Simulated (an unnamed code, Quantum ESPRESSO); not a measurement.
# Ta2CS2 MXene, 1 layer: biaxial strain by an ASE script, part 2 of 2

Wanted: deformation of the bands of Ta2CS2 MXene, 1 layer, driven from Python.

Quantum ESPRESSO 7.5; plane-wave DFT, PBE, GBRV ultrasoft pseudopotentials; geometry by the unnamed code with PAW datasets.

So far: Set-up; Geometry from the unnamed code.

## 3. Running the series

Under ESM bc1 levels count from the vacuum, or from the mean of the two vacuum levels where the sheet has a dipole, so band edges at unlike strains can be compared.

Level of this step: plane-wave DFT, PBE, GBRV ultrasoft pseudopotentials (Quantum ESPRESSO 7.5).

run.py reads:

```python
import json
import numpy as np
from ase import Atoms
from ase.calculators.espresso import Espresso, EspressoProfile

profile = EspressoProfile(command='mpirun -n 4 pw.x -nk 4', pseudo_dir='../pseudo')
pseudopotentials = {'C': 'c_pbe_v1.2.uspp.F.UPF', 'S': 's_pbe_v1.4.uspp.F.UPF', 'Ta': 'ta_pbe_v1.uspp.F.UPF'}
system = {'ecutwfc': 40, 'ecutrho': 200, 'occupations': 'smearing', 'smearing': 'fd', 'degauss': 0.002}


def calculator(name, kpts, **extra):
    data = dict(control=dict(tprnfor=True, verbosity='high', disk_io='none'),
                system=system | extra,
                electrons=dict(conv_thr=1e-09, mixing_beta=0.4, mixing_mode='plain',
                               electron_maxstep=100))
    return Espresso(profile=profile, directory=name, pseudopotentials=pseudopotentials, kpts=kpts, input_data=data)


def centre(atoms):
    z = atoms.positions[:, 2]
    atoms.positions[:, 2] -= (z.max() + z.min()) / 2  # ESM wants the slab about z = 0
    return atoms

sheet = Atoms(
    ['S', 'Ta', 'C', 'Ta', 'S'],
    scaled_positions=[
        [0.3333333333, 0.6666666667, 0.3669655454],
        [0.6666666667, 0.3333333333, 0.4438276234],
        [0.0000000000, 0.0000000000, 0.5000000006],
        [0.3333333333, 0.6666666667, 0.5561723754],
        [0.6666666667, 0.3333333333, 0.6330344553]],
    cell=[
        [3.286212623082, 0.000000000000, 0.000000000000],
        [-1.643106311541, 2.845943613826, 0.000000000000],
        [0.000000000000, 0.000000000000, 21.116398075800]],
    pbc=True)

rows = []
for strain in [-0.03, -0.015, 0.0, 0.015, 0.03]:
    atoms = sheet.copy()
    atoms.set_cell(sheet.cell.array * [[1 + strain], [1 + strain], [1]], scale_atoms=True)
    atoms = centre(atoms)
    atoms.calc = calculator(f's{strain:+.3f}', (12, 12, 1), assume_isolated='esm', esm_bc='bc1', nbnd=25)
    energy = atoms.get_potential_energy()
    levels = np.array([atoms.calc.get_eigenvalues(kpt=i) for i in range(len(atoms.calc.get_ibz_k_points()))])
    top, bottom = levels[:, 20].max(), levels[:, 21].min()
    direct = (levels[:, 21] - levels[:, 20]).min()
    rows.append([strain, energy, top, bottom, direct])
    print(f'strain {strain:+.3f}: E = {energy:.5f} eV, valence top {top:.3f}, conduction bottom {bottom:.3f}, '
          f'gap {bottom - top:.3f}, least direct gap {direct:.3f} eV')

x, energy, top, bottom, direct = np.array(rows).T
area = np.linalg.norm(np.cross(*sheet.cell[:2]))
stiffness = np.polyfit(x, energy, 2)[0] / area * 16.0218  # C11 + C12, heights clamped
print(f'valence and conduction edges move by {np.polyfit(x, top, 1)[0]:.2f} and {np.polyfit(x, bottom, 1)[0]:.2f} eV per unit biaxial strain')
print(f'C11 + C12 with clamped heights: {stiffness:.1f} N/m')
json.dump(dict(rows=rows, stiffness=stiffness), open('result.json', 'w'))
```

Started as:

```sh
OMP_NUM_THREADS=1 python run.py
```

What it wrote:

```text
strain -0.030: E = -4677.30807 eV, valence top -4.333, conduction bottom -5.433, gap -1.100, least direct gap 0.101 eV
strain -0.015: E = -4677.46472 eV, valence top -4.383, conduction bottom -5.537, gap -1.154, least direct gap 0.000 eV
strain +0.000: E = -4677.51510 eV, valence top -4.529, conduction bottom -5.671, gap -1.142, least direct gap 0.000 eV
strain +0.015: E = -4677.46998 eV, valence top -4.666, conduction bottom -5.793, gap -1.127, least direct gap 0.000 eV
strain +0.030: E = -4677.33949 eV, valence top -4.797, conduction bottom -5.907, gap -1.110, least direct gap 0.000 eV
valence and conduction edges move by -8.07 and -8.03 eV per unit biaxial strain
C11 + C12 with clamped heights: 364.3 N/m
```

The input that ASE wrote for the first run, and its log:

```
&CONTROL
   verbosity        = 'high'
   tprnfor          = .true.
   disk_io          = 'none'
   pseudo_dir       = '../pseudo'
/
&SYSTEM
   nbnd             = 25
   ecutwfc          = 40
   ecutrho          = 200
   occupations      = 'smearing'
   degauss          = 0.002
   smearing         = 'fd'
   assume_isolated  = 'esm'
   esm_bc           = 'bc1'
   ntyp             = 3
   nat              = 5
   ibrav            = 0
/
&ELECTRONS
   electron_maxstep = 100
   conv_thr         = 1e-09
   mixing_mode      = 'plain'
   mixing_beta      = 0.4
/
&IONS
/
&CELL
/
&FCP
/
&RISM
/
ATOMIC_SPECIES
S 32.06 s_pbe_v1.4.uspp.F.UPF
Ta 180.94788 ta_pbe_v1.uspp.F.UPF
C 12.011 c_pbe_v1.2.uspp.F.UPF

K_POINTS automatic
12 12 1  0 0 0

CELL_PARAMETERS angstrom
3.18762624438954 0.00000000000000 0.00000000000000
-1.59381312219477 2.76056530541122 0.00000000000000
0.00000000000000 0.00000000000000 21.11639807580000

ATOMIC_POSITIONS angstrom
S -0.0000000002 1.8403768704 -2.8092085085  
Ta 1.5938131224 0.9201884350 -1.1861582725  
C 0.0000000000 0.0000000000 0.0000000053  
Ta -0.0000000002 1.8403768704 1.1861582324  
S 1.5938131224 0.9201884350 2.8092085085
```

```text
Program PWSCF v.7.5 starts
[citation notice left out]

     Parallel version (MPI & OpenMP), running on       4 processor cores
     Number of MPI processes:                 4
     Threads/MPI process:                     1

     MPI processes distributed on     1 nodes
[... 1 line left out ...]

Warning: card &CELL ignored
Warning: card &FCP ignored
Warning: card &RISM ignored

     Current dimensions of program PWSCF are:
     Max number of different atomic species (ntypx) = 10
     Max number of k-points (npk) =  40000
     Max angular momentum in pseudopotentials (lmaxx) =  4
     Message from routine setup:
     using ibrav=0 with symmetry is DISCOURAGED, use correct ibrav instead

     K-points division:     npool     =       4
     Subspace diagonalization in iterative solution of the eigenvalue problem:
     a serial algorithm will be used

     G-vector sticks info
     --------------------
     sticks:   dense  smooth     PW     G-vecs:    dense   smooth      PW
     Sum         499     397    121                60017    42641    7349

     Using Slab Decomposition

     bravais-lattice index     =            0
     lattice parameter (alat)  =       6.0237  a.u.
     unit-cell volume          =    1253.9547 (a.u.)^3
     number of atoms/cell      =            5
     number of atomic types    =            3
     number of electrons       =        42.00
     number of Kohn-Sham states=           25
     kinetic-energy cutoff     =      40.0000  Ry
     charge density cutoff     =     200.0000  Ry
     scf convergence threshold =      1.0E-09
     mixing beta               =       0.4000
     number of iterations used =            8  plain     mixing
     Exchange-correlation= SLA  PW   PBE  PBE
                           (   1   4   3   4   0   0   0)

     Effective Screening Medium Method
     =================================
     Boundary Conditions: Vacuum-Slab-Vacuum
     total charge in unit cell        =   0.0000
     grid points for fit at edges     =        4

[... 10 lines left out ...]
     PseudoPot. # 1 for S  read from file:
     ../pseudo/s_pbe_v1.4.uspp.F.UPF
     Pseudo is Ultrasoft + core correction, Zval =  6.0
     Generated by new atomic code, or converted to UPF format
     Using radial grid of  907 points,  6 beta functions with:
                l(1) =   0
                l(2) =   0
                l(3) =   1
                l(4) =   1
                l(5) =   2
                l(6) =   2
     Q(r) pseudized with  8 coefficients,  rinner =    1.300   1.300   1.300
                                                       1.300   1.300

     PseudoPot. # 2 for Ta read from file:
     ../pseudo/ta_pbe_v1.uspp.F.UPF
     Pseudo is Ultrasoft + core correction, Zval = 13.0
     Generated by new atomic code, or converted to UPF format
     Using radial grid of  921 points,  7 beta functions with:
                l(1) =   0
                l(2) =   0
[... 840 lines left out ...]

     negative rho (up, down):  1.974E-01 0.000E+00

     Forces acting on atoms (cartesian axes, Ry/au):

     atom    1 type  1   force =     0.00000000    0.00000000   -0.02815543
     atom    2 type  2   force =     0.00000000   -0.00000000   -0.00183789
     atom    3 type  3   force =     0.00000000    0.00000000    0.00000000
     atom    4 type  2   force =    -0.00000000   -0.00000000    0.00183789
     atom    5 type  1   force =     0.00000000    0.00000000    0.02815543
     The non-local contrib.  to forces
     atom    1 type  1   force =     0.00000000    0.00000000    0.20306305
     atom    2 type  2   force =     0.00000000    0.00000000    0.05498820
     atom    3 type  3   force =     0.00000000    0.00000000    0.00000000
     atom    4 type  2   force =     0.00000000   -0.00000000   -0.05498820
     atom    5 type  1   force =     0.00000000    0.00000000   -0.20306305
     The ionic contribution  to forces
     atom    1 type  1   force =     0.00000000   -0.00000000  -84.26994792
     atom    2 type  2   force =    -0.00000000    0.00000000  -86.22201362
     atom    3 type  3   force =     0.00000000   -0.00000000    0.00000033
     atom    4 type  2   force =     0.00000000   -0.00000000   86.22201311
     atom    5 type  1   force =    -0.00000000    0.00000000   84.26994809
     The local contribution  to forces
     atom    1 type  1   force =     0.00000000   -0.00000000   84.04859501
     atom    2 type  2   force =    -0.00000001    0.00000001   86.16075234
     atom    3 type  3   force =     0.00000000   -0.00000000    0.00000332
     atom    4 type  2   force =     0.00000001   -0.00000001  -86.16072478
     atom    5 type  1   force =    -0.00000000    0.00000000  -84.04858455
     The core correction contribution to forces
     atom    1 type  1   force =    -0.00000000    0.00000000   -0.00987459
     atom    2 type  2   force =     0.00000000   -0.00000000    0.00453390
     atom    3 type  3   force =    -0.00000000    0.00000000    0.00000000
     atom    4 type  2   force =    -0.00000000    0.00000000   -0.00453395
     atom    5 type  1   force =     0.00000000   -0.00000000    0.00987459
     The Hubbard contrib.    to forces
     atom    1 type  1   force =     0.00000000    0.00000000    0.00000000
     atom    2 type  2   force =     0.00000000    0.00000000    0.00000000
     atom    3 type  3   force =     0.00000000    0.00000000    0.00000000
     atom    4 type  2   force =     0.00000000    0.00000000    0.00000000
     atom    5 type  1   force =     0.00000000    0.00000000    0.00000000
     The SCF correction term to forces
     atom    1 type  1   force =     0.00000000    0.00000000    0.00001434
     atom    2 type  2   force =    -0.00000000   -0.00000000   -0.00008521
     atom    3 type  3   force =    -0.00000000   -0.00000000   -0.00000000
     atom    4 type  2   force =     0.00000000    0.00000000    0.00008521
     atom    5 type  1   force =     0.00000000    0.00000000   -0.00001434

     Total force =     0.039903     Total SCF correction =     0.000122
     Message from routine punch:
     Nothing written, as per user request (disk_io='none')

[... 1 line left out ...]

[... 1 line left out ...]

[... 1 line left out ...]

[... 3 lines left out ...]

[... 1 line left out ...]

[... 2 lines left out ...]

[... 1 line left out ...]

[... 1 line left out ...]

=------------------------------------------------------------------------------=
   JOB DONE.
=------------------------------------------------------------------------------=
```

Numbers from this step:

| Quantity | Value |
| --- | --- |
| biaxial stiffness | 364.3 N/m |

The band edge from the vacuum level by biaxial strain:

| biaxial strain (%) | valence top (eV) | conduction bottom (eV) |
| --- | --- | --- |
| -3.00 | -4.33 | -5.43 |
| -1.50 | -4.38 | -5.54 |
| 0.00 | -4.53 | -5.67 |
| 1.50 | -4.67 | -5.79 |
| 3.00 | -4.80 | -5.91 |

Gap against biaxial strain:

| biaxial strain (%) | on the mesh (eV) | least direct (eV) |
| --- | --- | --- |
| -3.00 | -1.1 | 0.101 |
| -1.50 | -1.15 | 0 |
| 0.00 | -1.14 | 0 |
| 1.50 | -1.13 | 0 |
| 3.00 | -1.11 | 0 |

The energy over the lowest by biaxial strain:

| biaxial strain (%) | energy over the lowest (meV) |
| --- | --- |
| -3.00 | 207 |
| -1.50 | 50.4 |
| 0.00 | 0 |
| 1.50 | 45.1 |
| 3.00 | 176 |

## 4. The script: PBE, PseudoDojo norm-conserving

Level of this step: plane-wave DFT, PBE, PseudoDojo norm-conserving pseudopotentials (Quantum ESPRESSO 7.5).

run.py, as its differences from the input of step 3:

```diff
@@ -6,4 +6,4 @@
 profile = EspressoProfile(command='mpirun -n 4 pw.x -nk 4', pseudo_dir='../pseudo')
-pseudopotentials = {'C': 'c_pbe_v1.2.uspp.F.UPF', 'S': 's_pbe_v1.4.uspp.F.UPF', 'Ta': 'ta_pbe_v1.uspp.F.UPF'}
-system = {'ecutwfc': 40, 'ecutrho': 200, 'occupations': 'smearing', 'smearing': 'fd', 'degauss': 0.002}
+pseudopotentials = {'C': 'C.dojo-sr-pbe-0.4.1-standard.upf', 'S': 'S.dojo-sr-pbe-0.4.1-standard.upf', 'Ta': 'Ta.dojo-sr-pbe-0.4.1-standard.upf'}
+system = {'ecutwfc': 74, 'ecutrho': 296, 'occupations': 'smearing', 'smearing': 'fd', 'degauss': 0.002}
```

Started as:

```sh
OMP_NUM_THREADS=1 python run.py
```

What it wrote:

```text
strain -0.030: E = -4312.19266 eV, valence top -4.328, conduction bottom -5.426, gap -1.099, least direct gap 0.100 eV
strain -0.015: E = -4312.34780 eV, valence top -4.379, conduction bottom -5.538, gap -1.159, least direct gap 0.000 eV
strain +0.000: E = -4312.39696 eV, valence top -4.525, conduction bottom -5.671, gap -1.147, least direct gap 0.000 eV
strain +0.015: E = -4312.35106 eV, valence top -4.662, conduction bottom -5.794, gap -1.131, least direct gap 0.000 eV
strain +0.030: E = -4312.22014 eV, valence top -4.793, conduction bottom -5.907, gap -1.114, least direct gap 0.000 eV
valence and conduction edges move by -8.09 and -8.11 eV per unit biaxial strain
C11 + C12 with clamped heights: 362.9 N/m
```

This step gave:

* biaxial stiffness: 362.9 N/m

The band edge from the vacuum level by biaxial strain:

| biaxial strain (%) | valence top (eV) | conduction bottom (eV) |
| --- | --- | --- |
| -3.00 | -4.33 | -5.43 |
| -1.50 | -4.38 | -5.54 |
| 0.00 | -4.52 | -5.67 |
| 1.50 | -4.66 | -5.79 |
| 3.00 | -4.79 | -5.91 |

Table of gap by biaxial strain:

| biaxial strain (%) | on the mesh (eV) | least direct (eV) |
| --- | --- | --- |
| -3.00 | -1.10 | 0.0999 |
| -1.50 | -1.16 | 0 |
| 0.00 | -1.15 | 0 |
| 1.50 | -1.13 | 0 |
| 3.00 | -1.11 | 0 |

Energy over the lowest against biaxial strain:

| biaxial strain (%) | energy over the lowest (meV) |
| --- | --- |
| -3.00 | 204 |
| -1.50 | 49.2 |
| 0.00 | 0 |
| 1.50 | 45.9 |
| 3.00 | 177 |

## 5. Running the series, with ecutwcf = 40

Another try, with an input changed as a hurried user might.

Level of this step: plane-wave DFT, PBE, GBRV ultrasoft pseudopotentials (Quantum ESPRESSO 7.5).

run.py, as its differences from the input of step 3:

```diff
@@ -7,3 +7,3 @@
 pseudopotentials = {'C': 'c_pbe_v1.2.uspp.F.UPF', 'S': 's_pbe_v1.4.uspp.F.UPF', 'Ta': 'ta_pbe_v1.uspp.F.UPF'}
-system = {'ecutwfc': 40, 'ecutrho': 200, 'occupations': 'smearing', 'smearing': 'fd', 'degauss': 0.002}
+system = {'ecutwfc': 40, 'ecutrho': 200, 'occupations': 'smearing', 'smearing': 'fd', 'degauss': 0.002, 'ecutwcf': 40}
 
@@ -14,3 +14,3 @@
                 electrons=dict(conv_thr=1e-09, mixing_beta=0.4, mixing_mode='plain',
-                               electron_maxstep=100))
+                               electron_maxstep=60))
     return Espresso(profile=profile, directory=name, pseudopotentials=pseudopotentials, kpts=kpts, input_data=data)
@@ -38,3 +38,3 @@
 rows = []
-for strain in [-0.03, -0.015, 0.0, 0.015, 0.03]:
+for strain in [-0.03, -0.015, 0.0]:
     atoms = sheet.copy()
```

Started as:

```sh
OMP_NUM_THREADS=1 python run.py
```

What it wrote:

```text
subprocess.CalledProcessError: the calculator's command failed
```

The input that ASE wrote for the run that failed, and its log:

```
&CONTROL
   verbosity        = 'high'
   tprnfor          = .true.
   disk_io          = 'none'
   pseudo_dir       = '../pseudo'
/
&SYSTEM
   nbnd             = 25
   ecutwfc          = 40
   ecutrho          = 200
   occupations      = 'smearing'
   degauss          = 0.002
   smearing         = 'fd'
   assume_isolated  = 'esm'
   esm_bc           = 'bc1'
   ecutwcf          = 40
   ntyp             = 3
   nat              = 5
   ibrav            = 0
/
&ELECTRONS
   electron_maxstep = 60
   conv_thr         = 1e-09
   mixing_mode      = 'plain'
   mixing_beta      = 0.4
/
&IONS
/
&CELL
/
&FCP
/
&RISM
/
ATOMIC_SPECIES
S 32.06 s_pbe_v1.4.uspp.F.UPF
Ta 180.94788 ta_pbe_v1.uspp.F.UPF
C 12.011 c_pbe_v1.2.uspp.F.UPF

K_POINTS automatic
12 12 1  0 0 0

CELL_PARAMETERS angstrom
3.18762624438954 0.00000000000000 0.00000000000000
-1.59381312219477 2.76056530541122 0.00000000000000
0.00000000000000 0.00000000000000 21.11639807580000

ATOMIC_POSITIONS angstrom
S -0.0000000002 1.8403768704 -2.8092085085  
Ta 1.5938131224 0.9201884350 -1.1861582725  
C 0.0000000000 0.0000000000 0.0000000053  
Ta -0.0000000002 1.8403768704 1.1861582324  
S 1.5938131224 0.9201884350 2.8092085085
```

```text
Program PWSCF v.7.5 starts
[citation notice left out]

     Parallel version (MPI & OpenMP), running on       4 processor cores
     Number of MPI processes:                 4
     Threads/MPI process:                     1

     MPI processes distributed on     1 nodes
[... 1 line left out ...]

 %%%%%%%%%%%%%%%%%%%%%%%%%%%%%%%%%%%%%%%%%%%%%%%%%%%%%%%%%%%%%%%%%%%%%%%%%%%%%%
     Error in routine  read_namelists (1):
      bad line in namelist &system: "   ecutwcf          = 40" (error could be in the previous line)
 %%%%%%%%%%%%%%%%%%%%%%%%%%%%%%%%%%%%%%%%%%%%%%%%%%%%%%%%%%%%%%%%%%%%%%%%%%%%%%

     stopping ...
```

The input was rejected at the start.

A key was misspelt on purpose.

The namelist reader stops at a key that the namelist doesn't hold; the line has to be put right or, where the proper key already stands in the input, deleted.

## 6. By hand

Under equal strain ε in the plane, E = A (C11 + C12) ε². From the points at ±1.5 %: d²E/dε² = (50.38 + 45.12 − 2 × 0.00) meV / 0.015² = 424 eV, and 424/(2 × 9.352 Å²) × 16.02 = 364 N/m.

## 7. Results

* C11 + C12, heights clamped, PBE, GBRV ultrasoft: 364 N/m
* C11 + C12, heights clamped, PBE, PseudoDojo norm-conserving: 363 N/m

The sheet's biaxial stiffness comes to 364 N/m (PBE, GBRV ultrasoft). The bands overlap at every strain: the sheet is a metal, and edges by band count are no gaps. Heights are clamped under strain, which makes a sheet with several atomic planes too stiff. Semilocal gaps are too small. Spin-orbit coupling is left out; depending on the atoms that carry the levels of interest, it can split and shift them by tenths of an eV to an eV or more.

[Logs are printed without paths, hosts, clocks, repeated set-up lines and the standing remarks that a program may print on its own settings, such as how far it seeks lower states.]

[Hosts, paths, dates, database ids (printed as entryN), source tags and the programs' standing remarks are cut or masked in the printed files.]

[Maps of the electrostatic potential energy from the unnamed code leave out the sawtooth potential of an applied field or a dipole correction, so their vacuum need not be flat; planar profiles and work functions include it.]
